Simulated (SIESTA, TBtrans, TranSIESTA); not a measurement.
# Green-function transport: Ga chain with one bond drawn out by 0.3 Å, first of a series

How does the conductance change along a series of junctions, the first being Ga chain with one bond drawn out by 0.3 Å? The current runs along the third cell vector; the first and last atoms are layers of the leads.

Calculated with SIESTA 5.4.2, TranSIESTA 5.4.2 and TBtrans 5.4.2; PBE, numerical atomic orbitals (DZP), PseudoDojo norm-conserving files converted to PSML; Green functions with half-infinite leads, in the first sound run; inputs show where later runs differ.

## Step 1: The structure

The cell holds 10 atoms: 10 Ga. Cell: a = 9.000 Å, b = 9.000 Å, c = 25.800 Å, α = 90.0°, β = 90.0°, γ = 90.0°. Regions: left electrode layer, 3 atoms (3 Ga); scattering region, 4 atoms (4 Ga); right electrode layer, 3 atoms (3 Ga). Vacuum lies along a and b. The structure's axis is c.

Structure file:

```
Ga
1.0
     9.00000    0.00000    0.00000
     0.00000    9.00000    0.00000
     0.00000    0.00000   25.80000
Ga
10
Cartesian
  4.5000 4.5000 1.2750
  4.5000 4.5000 3.8250
  4.5000 4.5000 6.3750
  4.5000 4.5000 8.9250
  4.5000 4.5000 11.4750
  4.5000 4.5000 14.3250
  4.5000 4.5000 16.8750
  4.5000 4.5000 19.4250
  4.5000 4.5000 21.9750
  4.5000 4.5000 24.5250
```

## Step 2: Bulk run of the lead

First the electrode alone: a periodic run of one principal layer, saved for the self-energies. Its Fermi level is the reference for all that follows.

File ELEC.fdf:

```
SystemLabel ELEC
NumberOfAtoms 3
NumberOfSpecies 1
%block ChemicalSpeciesLabel
  1 31 Ga
%endblock ChemicalSpeciesLabel
LatticeConstant 1.0 Ang
%block LatticeVectors
  9.000000 0.000000 0.000000
  0.000000 9.000000 0.000000
  0.000000 0.000000 7.650000
%endblock LatticeVectors
AtomicCoordinatesFormat Ang
%block AtomicCoordinatesAndAtomicSpecies
  4.500000 4.500000 1.275000 1
  4.500000 4.500000 3.825000 1
  4.500000 4.500000 6.375000 1
%endblock AtomicCoordinatesAndAtomicSpecies
XC.Functional GGA
XC.Authors PBE
PAO.BasisSize DZP
PAO.EnergyShift 0.01 Ry
PAO.SplitNorm 0.15
Mesh.Cutoff 250 Ry
ElectronicTemperature 300 K
Spin non-polarized
MaxSCFIterations 200
SCF.MustConverge true
SCF.DM.Tolerance 0.0001
SCF.H.Tolerance 0.001 eV
SCF.Mixer.Method Pulay
SCF.Mixer.Weight 0.1
SCF.Mixer.History 10
WriteMullikenPop 1
%block kgrid.MonkhorstPack
  1 0 0 0.0
  0 1 0 0.0
  0 0 40 0.0
%endblock kgrid.MonkhorstPack
Diag.ParallelOverK true
TS.HS.Save true
```

Started as:

```sh
OMP_NUM_THREADS=1 mpirun -n 2 siesta ELEC.fdf > s0.lead.out
```

Log:

```text
[set-up: chosen lines alone; mixer, timer, moment and ruler lines and repeats of a warning are left out throughout]
                           *  WELCOME TO SIESTA  *
reinit: Reading from file ELEC.fdf
reinit: System Label: ELEC
Semicore shell(s) with 10 electrons included in the valence for Ga
%block PAO.Basis                 # Define Basis set
# WARNING: This information might be incomplete!
Ga                    4                    # Species label, number of l-shells
 n=4   0   2                         # n, l, Nzeta
   5.761      4.135
   1.000      1.000
 n=4   1   2                         # n, l, Nzeta
   7.969      5.866
   1.000      1.000
 n=3   2   1                         # n, l, Nzeta
   3.094
   1.000
 n=4   2   1                         # n, l, Nzeta
   7.969
   1.000
%endblock PAO.Basis
siesta: System type = chain
initatomlists: Number of atoms, orbitals, and projectors:      3    54    54
redata: Spin configuration                          = none
redata: Mesh Cutoff                                 =   250.0000 Ry
redata: Max. number of SCF Iter                     =      200
Total number of electrons:    39.000000
siesta: k-grid: Number of k-points = 21
Attempting to read DM from file... Failed...
InitMesh: MESH = 90 x 90 x 80 = 648000
InitMesh: Mesh cutoff (required, used) =   250.000   276.377 Ry
[...]
iscf     Eharris(eV)        E_KS(eV)     FreeEng(eV)     dDmax    Ef(eV) dHmax(eV)
   scf:    1    -6236.974442    -6234.994079    -6235.006089  0.976716 -3.295368  2.468123
   scf:    2    -6235.052090    -6235.023515    -6235.035864  0.011908 -3.356694  2.110021
   scf:    3    -6235.148398    -6235.093226    -6235.104838  0.050117 -3.668741  0.285017
   scf:    4    -6235.089467    -6235.091949    -6235.104419  0.015762 -3.748037  0.298200
   scf:    5    -6235.097003    -6235.094772    -6235.106344  0.008216 -3.664395  0.007795
   scf:    6    -6235.094820    -6235.094797    -6235.106343  0.000440 -3.661256  0.011293
   scf:    7    -6235.094723    -6235.094760    -6235.106346  0.000289 -3.665053  0.001294
   scf:    8    -6235.094769    -6235.094765    -6235.106346  0.000029 -3.664606  0.000101
SCF Convergence by DM+H criterion
max |DM_out - DM_in|         :     0.0000292158
max |H_out - H_in|      (eV) :     0.0001006390
SCF cycle converged after 8 iterations
[...]
siesta: E_KS(eV) =            -6235.0948
[...]
Max    0.002145    constrained
[...]
siesta: Final energy (eV):
siesta:  Band Struct. =    -608.482623
siesta:       Kinetic =    5138.671890
siesta:       Hartree =    4595.684524
siesta:         Edftu =       0.000000
siesta:       Eso     =       0.000000
siesta:    Ext. field =       0.000000
siesta:         Exch. =   -1618.751566
siesta:         Corr. =     -87.269586
siesta:     Bulk bias =       0.000000
siesta:   Exch.-corr. =   -1706.021152
siesta:  Ion-electron =  -13842.751711
siesta:       Ion-ion =    -420.678315
siesta:       Ekinion =       0.000000
siesta: D3 dispersion =       0.000000
siesta:         Total =   -6235.094765
siesta:         Fermi =      -3.664606
[...]
WARNING: BASIS_ENTHALPY and BASIS_HARRIS_ENTHALPY files are deprecated. They will be removed in future releases.
[...]
Mulliken Atomic Populations:
Atom #   charge [q] valence [e]  Species
     1    -0.000001   13.000001  Ga
     2     0.000003   12.999997  Ga
     3    -0.000001   13.000001  Ga
--------------------
 Total     0.000000
[...]
Job completed
Job completed
```

Elapsed: 6 s, on 2 MPI ranks of Arm Neoverse V1, shared host; peak memory 0.43 GiB.

This step gave:

```
free energy                                    : -6235.1063 eV
Fermi energy                                   : -3.665 eV
orbitals                                       : 54
largest coupling past the next principal layer : 6.53e-11 eV
```

SIESTA lists orbital radii in bohr. The longest on the lead's atoms, 7.97 bohr, is 4.22 Å, so two such orbitals overlap up to 8.43 Å; the nearest atoms of layers two apart are 10.20 Å apart. The projectors of the pseudopotentials let the Hamiltonian reach a little farther than the overlap.

The open system couples each principal layer to its neighbours alone. The stored Hamiltonian's elements past the next layer are 6.5e-11 eV at most, small enough to leave out.

## Step 3: The junction at zero bias, case stretch 0.3 Å

This step: PBE, numerical atomic orbitals (DZP), PseudoDojo norm-conserving files converted to PSML; open system by non-equilibrium Green functions (TranSIESTA 5.4.2).

Now the junction itself. A periodic cycle gives a start, then the density is found from Green functions with open boundaries, summed on a complex contour that starts below the deepest valence shell.

File DEV.fdf:

```
SystemLabel DEV
NumberOfAtoms 10
NumberOfSpecies 1
%block ChemicalSpeciesLabel
  1 31 Ga
%endblock ChemicalSpeciesLabel
LatticeConstant 1.0 Ang
%block LatticeVectors
  9.000000 0.000000 0.000000
  0.000000 9.000000 0.000000
  0.000000 0.000000 25.800000
%endblock LatticeVectors
AtomicCoordinatesFormat Ang
%block AtomicCoordinatesAndAtomicSpecies
  4.500000 4.500000 1.275000 1
  4.500000 4.500000 3.825000 1
  4.500000 4.500000 6.375000 1
  4.500000 4.500000 8.925000 1
  4.500000 4.500000 11.475000 1
  4.500000 4.500000 14.325000 1
  4.500000 4.500000 16.875000 1
  4.500000 4.500000 19.425000 1
  4.500000 4.500000 21.975000 1
  4.500000 4.500000 24.525000 1
%endblock AtomicCoordinatesAndAtomicSpecies
XC.Functional GGA
XC.Authors PBE
PAO.BasisSize DZP
PAO.EnergyShift 0.01 Ry
PAO.SplitNorm 0.15
Mesh.Cutoff 250 Ry
ElectronicTemperature 300 K
Spin non-polarized
MaxSCFIterations 200
SCF.MustConverge true
SCF.DM.Tolerance 0.002
SCF.H.Tolerance 0.03 eV
TS.SCF.DM.Tolerance 0.0001
TS.SCF.H.Tolerance 2.205e-04 Ry
SCF.Mixer.Method Pulay
SCF.Mixer.Weight 0.1
SCF.Mixer.History 10
WriteMullikenPop 1
%block kgrid.MonkhorstPack
  1 0 0 0.0
  0 1 0 0.0
  0 0 6 0.0
%endblock kgrid.MonkhorstPack
%block TS.Elecs
  Left
  Right
%endblock TS.Elecs
%block TS.Elec.Left
  HS ELEC.TSHS
  chemical-potential Left
  semi-inf-direction -A3
  electrode-position 1
  bulk true
  Eta 0.0001 eV
  Out-of-core true
  tbt.Out-of-core false
%endblock TS.Elec.Left
%block TS.Elec.Right
  HS ELEC.TSHS
  chemical-potential Right
  semi-inf-direction +A3
  electrode-position end -1
  bulk true
  Eta 0.0001 eV
  Out-of-core true
  tbt.Out-of-core false
%endblock TS.Elec.Right
%block TS.ChemPots
  Left
  Right
%endblock TS.ChemPots
%block TS.ChemPot.Left
  mu V/2
  contour.eq
    begin
      C-Left
      T-Left
    end
%endblock TS.ChemPot.Left
%block TS.Contour.C-Left
  part circle
  from -40.0 eV + V/2 to -10 kT + V/2
  points 25
  method g-legendre
%endblock TS.Contour.C-Left
%block TS.Contour.T-Left
  part tail
  from prev to inf
  points 10
  method g-fermi
%endblock TS.Contour.T-Left
%block TS.ChemPot.Right
  mu -V/2
  contour.eq
    begin
      C-Right
      T-Right
    end
%endblock TS.ChemPot.Right
%block TS.Contour.C-Right
  part circle
  from -40.0 eV - V/2 to -10 kT - V/2
  points 25
  method g-legendre
%endblock TS.Contour.C-Right
%block TS.Contour.T-Right
  part tail
  from prev to inf
  points 10
  method g-fermi
%endblock TS.Contour.T-Right
TS.Elecs.Neglect.Principal true
TS.Contours.Eq.Pole 2.5 eV
%block TS.Contours.nEq
  neq
%endblock TS.Contours.nEq
%block TS.Contour.nEq.neq
  part line
  from -|V|/2 - 5 kT to |V|/2 + 5 kT
  delta 0.02 eV
  method mid-rule
%endblock TS.Contour.nEq.neq
SaveElectrostaticPotential true
DM.UseSaveDM true
SolutionMethod transiesta
TS.Voltage 0 eV
TS.SCF.dQ.Converge false
TS.Contours.nEq.Eta 0.005 eV
```

Started as:

```sh
OMP_NUM_THREADS=1 mpirun -n 2 siesta DEV.fdf > s0.scf0.out
```

Log:

```text
[set-up: chosen lines alone; mixer, timer, moment and ruler lines and repeats of a warning are left out throughout]
                           *  WELCOME TO SIESTA  *
reinit: Reading from file DEV.fdf
reinit: System Label: DEV
Semicore shell(s) with 10 electrons included in the valence for Ga
# WARNING: This information might be incomplete!
siesta: System type = chain
initatomlists: Number of atoms, orbitals, and projectors:     10   180   180
redata: Spin configuration                          = none
redata: Mesh Cutoff                                 =   250.0000 Ry
redata: Max. number of SCF Iter                     =      200
Total number of electrons:   130.000000
siesta: k-grid: Number of k-points = 4
ts: Voltage                                         =    0.0000 Volts
ts: Electronic temperature                          =  300.000000 K
ts: Solution method                                 =    BTD
ts:           >> Electrodes <<
ts: >> Left
ts:   Semi-infinite direction for electrode         = negative wrt. E3
ts:   Chemical shift                                =    0.000000 eV
ts:   Electronic temperature                        =  300.000000 K
ts:   Bulk H, S in electrode region                 =    T
ts: >> Right
ts:   Semi-infinite direction for electrode         = positive wrt. E3
ts:   Chemical shift                                =    0.000000 eV
ts:   Electronic temperature                        =  300.000000 K
ts:   Bulk H, S in electrode region                 =    T
ts:            >> Residual contour <<
ts:    Number of poles                              =   16
ts:          >> Equilibrium contour <<
 Left principal cell is extending out with 64 elements:
    Atom 3 connects with atom 1
    Orbital 52 connects with orbital 16
    Hamiltonian value: |H(52,124)|@R=2 =  0.653E-10 eV
    Overlap          :  S(52,124)|@R=2 =   0.00
 Right principal cell is extending out with 64 elements:
    Atom 1 connects with atom 3
    Orbital 16 connects with orbital 52
    Hamiltonian value: |H(16,214)|@R=-2 =  0.653E-10 eV
    Overlap          :  S(16,214)|@R=-2 =   0.00
Attempting to read DM, EDM from TSDE file... Failed...
Attempting to read DM from file... Failed...
transiesta: Initialization run using siesta
InitMesh: MESH = 90 x 90 x 250 = 2025000
InitMesh: Mesh cutoff (required, used) =   250.000   259.503 Ry
[...]
iscf     Eharris(eV)        E_KS(eV)     FreeEng(eV)     dDmax    Ef(eV) dHmax(eV)
   scf:    1   -20786.787727   -20782.062847   -20782.094023  0.991081 -3.269937  7.261543
   scf:    2   -20763.171894   -20777.828953   -20777.873942  0.172399 -3.436096 10.681891
   scf:    3   -20779.806499   -20782.851218   -20782.896062  0.109887 -3.310886  4.787750
   scf:    4   -20782.914171   -20782.911284   -20782.955081  0.018578 -3.335197  5.113073
   scf:    5   -20783.262817   -20783.435672   -20783.474542  0.056046 -3.692508  1.084131
   scf:    6   -20783.318016   -20783.491851   -20783.528471  0.037702 -3.751615  0.523740
   scf:    7   -20783.544493   -20783.529495   -20783.567355  0.009195 -3.746291  0.147860
   scf:    8   -20783.512530   -20783.522884   -20783.560394  0.004162 -3.728532  0.282388
   scf:    9   -20783.535536   -20783.531120   -20783.569017  0.005125 -3.721187  0.093423
   scf:   10   -20783.531373   -20783.532053   -20783.570219  0.002807 -3.722550  0.028010
   scf:   11   -20783.532087   -20783.532107   -20783.570272  0.000529 -3.718595  0.016537
SCF Convergence by DM+H criterion
max |DM_out - DM_in|         :     0.0005287718
max |H_out - H_in|      (eV) :     0.0165365456
SCF cycle converged after 11 iterations
[...]
*  WELCOME TO TRANSIESTA  *
[...]
transiesta: Charge distribution, target =    130.00000
Total charge                  [Q]  :    130.00000
Device                        [D]  :     51.15632
Left                          [E1] :    38.18517
Left                 / device [C1] :     0.82654
Right                         [E2] :    38.18503
Right                / device [C2] :     0.82649
Other                         [O]  :      0.82045
Excess charge                [dQ]  :  8.52651E-14
ts-q:         D        E1        C1        E2        C2         dQ
ts-q:    51.115    38.185     0.805    38.185     0.809 -0.809E-01
[...]
iscf     Eharris(eV)        E_KS(eV)     FreeEng(eV)     dDmax    Ef(eV) dHmax(eV)
ts-scf:    1   -24789.412852   -24790.248875   -24790.248875  0.034347 -3.718595  0.432032
ts-q:    51.285    38.185     0.850    38.185     0.840  0.165E+00
ts-scf:    2   -24792.863311   -24791.605258   -24791.605258  0.036521 -3.718595  0.949695
ts-q:    51.129    38.185     0.827    38.185     0.826 -0.271E-01
ts-scf:    3   -24789.798916   -24790.733904   -24790.733904  0.015091 -3.718595  0.183708
ts-q:    51.150    38.185     0.825    38.185     0.830 -0.425E-02
ts-scf:    4   -24790.933035   -24790.833033   -24790.833033  0.003249 -3.718595  0.112858
ts-q:    51.148    38.185     0.829    38.185     0.827 -0.595E-02
ts-scf:    5   -24790.836833   -24790.835356   -24790.835356  0.002839 -3.718595  0.065784
ts-q:    51.147    38.185     0.830    38.185     0.830 -0.257E-02
ts-scf:    6   -24790.961779   -24790.898505   -24790.898505  0.004731 -3.718595  0.010955
ts-q:    51.147    38.185     0.830    38.185     0.830 -0.163E-02
ts-scf:    7   -24790.923000   -24790.910709   -24790.910709  0.000711 -3.718595  0.007502
ts-q:    51.146    38.185     0.830    38.185     0.830 -0.312E-02
ts-scf:    8   -24790.892487   -24790.901672   -24790.901672  0.000321 -3.718595  0.002108
ts-q:    51.145    38.185     0.830    38.185     0.830 -0.524E-02
ts-scf:    9   -24790.873118   -24790.887503   -24790.887503  0.000540 -3.718595  0.008966
ts-q:    51.145    38.185     0.830    38.185     0.830 -0.395E-02
ts-scf:   10   -24790.905385   -24790.896381   -24790.896381  0.000351 -3.718595  0.002170
ts-q:    51.146    38.185     0.830    38.185     0.830 -0.364E-02
ts-scf:   11   -24790.899904   -24790.898127   -24790.898127  0.000061 -3.718595  0.000750
SCF Convergence by DM+H criterion
max |DM_out - DM_in|         :     0.0000611801
max |H_out - H_in|      (eV) :     0.0007498700
     Q(TS) - Q(dev)          :    -0.0036438255
SCF cycle converged after 11 iterations
[...]
siesta: E_KS(eV) =           -20783.3681
[...]
Max    0.566292    constrained
[...]
Max    0.566292    constrained
[...]
transiesta: Charge distribution, target =    130.00000
Total charge                  [Q]  :    129.99636
Device                        [D]  :     51.14568
Left                          [E1] :    38.18517
Left                 / device [C1] :     0.82998
Right                         [E2] :    38.18503
Right                / device [C2] :     0.83005
Other                         [O]  :      0.82045
Excess charge                [dQ]  : -3.64383E-03
[...]
siesta: Final energy (eV):
siesta:  Band Struct. =   -2036.479636
siesta:       Kinetic =   17130.298668
siesta:       Hartree =   15232.954981
siesta:         Edftu =       0.000000
siesta:       Eso     =       0.000000
siesta:    Ext. field =       0.000000
siesta:         Exch. =   -5395.667742
siesta:         Corr. =    -290.773038
siesta:     Bulk bias =       0.000000
siesta:   Exch.-corr. =   -5686.440780
siesta:  Ion-electron =  -45980.583352
siesta:       Ion-ion =   -1479.597622
siesta:       Ekinion =       0.000000
siesta: D3 dispersion =       0.000000
siesta:         Total =  -20783.368104
ts:         E-dN  =       0.000000
ts:     Band Stru =    -822.140535
ts:       Kinetic =    6856.399234
ts:      Ion-elec =  -39714.213941
ts:         Total =  -24790.898127
siesta:         Fermi =      -3.718595
siesta: Atomic forces (eV/Ang):
siesta:      1   -0.000000    0.000000    0.017233
siesta:      2   -0.000000   -0.000000    0.043238
siesta:      3    0.000000   -0.000000   -0.073724
siesta:      4    0.000000    0.000000   -0.283742
siesta:      5   -0.000000    0.000000    0.566249
siesta:      6    0.000000    0.000000   -0.566292
siesta:      7   -0.000000    0.000000    0.283787
siesta:      8    0.000000   -0.000000    0.073848
siesta:      9   -0.000000   -0.000000   -0.043190
siesta:     10    0.000000   -0.000000   -0.017406
siesta: ----------------------------------------
siesta:    Tot   -0.000000    0.000000    0.000000
[...]
WARNING: BASIS_ENTHALPY and BASIS_HARRIS_ENTHALPY files are deprecated. They will be removed in future releases.
[...]
Mulliken Atomic Populations:
Atom #   charge [q] valence [e]  Species
     1     0.000918   12.999082  Ga
     2    -0.001138   13.001138  Ga
     3    -0.010160   13.010160  Ga
     4    -0.012750   13.012750  Ga
     5     0.024939   12.975061  Ga
     6     0.024925   12.975075  Ga
     7    -0.012810   13.012810  Ga
     8    -0.010108   13.010108  Ga
     9    -0.001097   13.001097  Ga
    10     0.000924   12.999076  Ga
--------------------
 Total     0.003644
[...]
dhscf: Vacuum level (max, mean) =   -0.004682   -0.046164 eV
[...]
Job completed
Job completed
```

It took 35 s on 2 MPI ranks; peak memory 0.68 GiB.

This step gave:

- orbitals: 180
- excess charge of the open region: -0.00364 e

The open region is not held to a fixed charge; it ends 0.0036 electron under neutrality, which is small.

(Continued in part 2 of 3.)

[Logs are printed without paths, hosts, clocks, repeated set-up lines and the standing remarks that a program may print on its own settings, such as how far it seeks lower states.]

[Hosts, paths, dates, database ids (printed as entryN), source tags and the programs' standing remarks are cut or masked in the printed files.]

[The hand estimate by Mott's formula is printed only where it lies within 25 % of the full integral.]
